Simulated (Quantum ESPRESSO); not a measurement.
Records of electronic-structure calculations.

### CaTi (Pm-3m): phonons by linear response

It takes space group Pm-3m (No. 221, cubic). The conventional cell has a = 3.620 Å, b = 3.620 Å, c = 3.620 Å, α = 90.00°, β = 90.00°, γ = 90.00°. Nearest to Ca lie 8 Ti at 3.13 Å. Nearest to Ti lie 8 Ca at 3.13 Å. Farther neighbours are not listed.

- method: DFT LDA, scalar-relativistic, plane waves, JTH PAW pseudopotentials
- program: Quantum ESPRESSO 7.5
- settings of one run: cutoff 40 Ry, 8×8×8 k-mesh, Marzari-Vanderbilt occupations, smearing width 0.02 Ry, response threshold 1.00e-18, 2×2×2 q-mesh
- notes: The structure was built from a prototype and need not be the compound’s stable phase. The most unstable solved mode lies at q = (0, -0.5, -0.5), on the zone boundary, so the distortion that it points to doubles the cell. These are harmonic frequencies at zero temperature: anharmonic shifts and linewidths and thermal expansion are left out. In a metal the frequencies hang on the k mesh and the smearing, most of all near Kohn anomalies. The q mesh stands for a supercell only 7.2 Å across, so branches between the solved wavevectors are rough.
- space group after relaxation: Pm-3m
- volume per atom: 23.7 Å³
- highest optical zone-centre mode (no LO-TO term): 209.8 cm⁻¹
- q mesh: 2×2×2
- lowest mode on the q mesh (acoustic ones at the zone centre apart): -118.0 cm⁻¹
- imaginary modes on the q mesh: yes

CaTi (Pm-3m) is unstable: a mode solved on the 2×2×2 mesh is imaginary, 118i cm⁻¹; its spectrum reaches 210 cm⁻¹. At the LDA level the optical modes of CaTi (Pm-3m) at the zone centre lie at 210 cm⁻¹.

Wall times in the study that this comes from, which may hold more runs than are used here (LDA, CaTi, 2 atoms), on shared hosts:

| program | run | k-mesh | cutoff | q-mesh | hardware | runs | wall time |
| --- | --- | --- | --- | --- | --- | --- | --- |
| Quantum ESPRESSO's pw.x | SCF | 6×6×6 | 40 Ry | – | 4 MPI ranks of Arm Neoverse V2 | 1 | 4.3 s |
| Quantum ESPRESSO's pw.x | cell relaxation | 8×8×8 | 48 Ry | – | 4 MPI ranks of Arm Neoverse V2 | 1 | 84 s |
| Quantum ESPRESSO's pw.x | SCF | 8×8×8 | 40 Ry | – | 4 MPI ranks of Arm Neoverse V2 | 1 | 7.8 s |
| Quantum ESPRESSO's ph.x | phonons by linear response | 8×8×8 | 40 Ry | 2×2×2 | 4 MPI ranks of Arm Neoverse V2 | 1 | 6.8 min |
| Quantum ESPRESSO's q2r.x | real-space force constants | 8×8×8 | 40 Ry | 2×2×2 | 1 thread of Arm Neoverse V2 | 1 | 0.45 s |
| Quantum ESPRESSO's matdyn.x | phonon dispersion | 8×8×8 | 40 Ry | 2×2×2 | 1 thread of Arm Neoverse V2 | 2 | 0.45 s each |
| Quantum ESPRESSO's matdyn.x | phonon density of states | 8×8×8 | 40 Ry | 2×2×2 | 1 thread of Arm Neoverse V2 | 1 | 4.3 s |
| Quantum ESPRESSO's dynmat.x | zone-centre modes, IR and Raman | 8×8×8 | 40 Ry | – | 1 thread of Arm Neoverse V2 | 2 | 0.45 s each |
| Quantum ESPRESSO's dynmat.x | zone-centre modes, IR and Raman (altered settings) | 8×8×8 | 40 Ry | – | 1 thread of Arm Neoverse V2 | 1 | 0.45 s |

Each time is that of one step. Some steps read the files of earlier runs, which need not all be listed here.

[Hosts, paths, dates, database ids (printed as entryN), source tags and the programs' standing remarks are cut or masked in the printed files.]
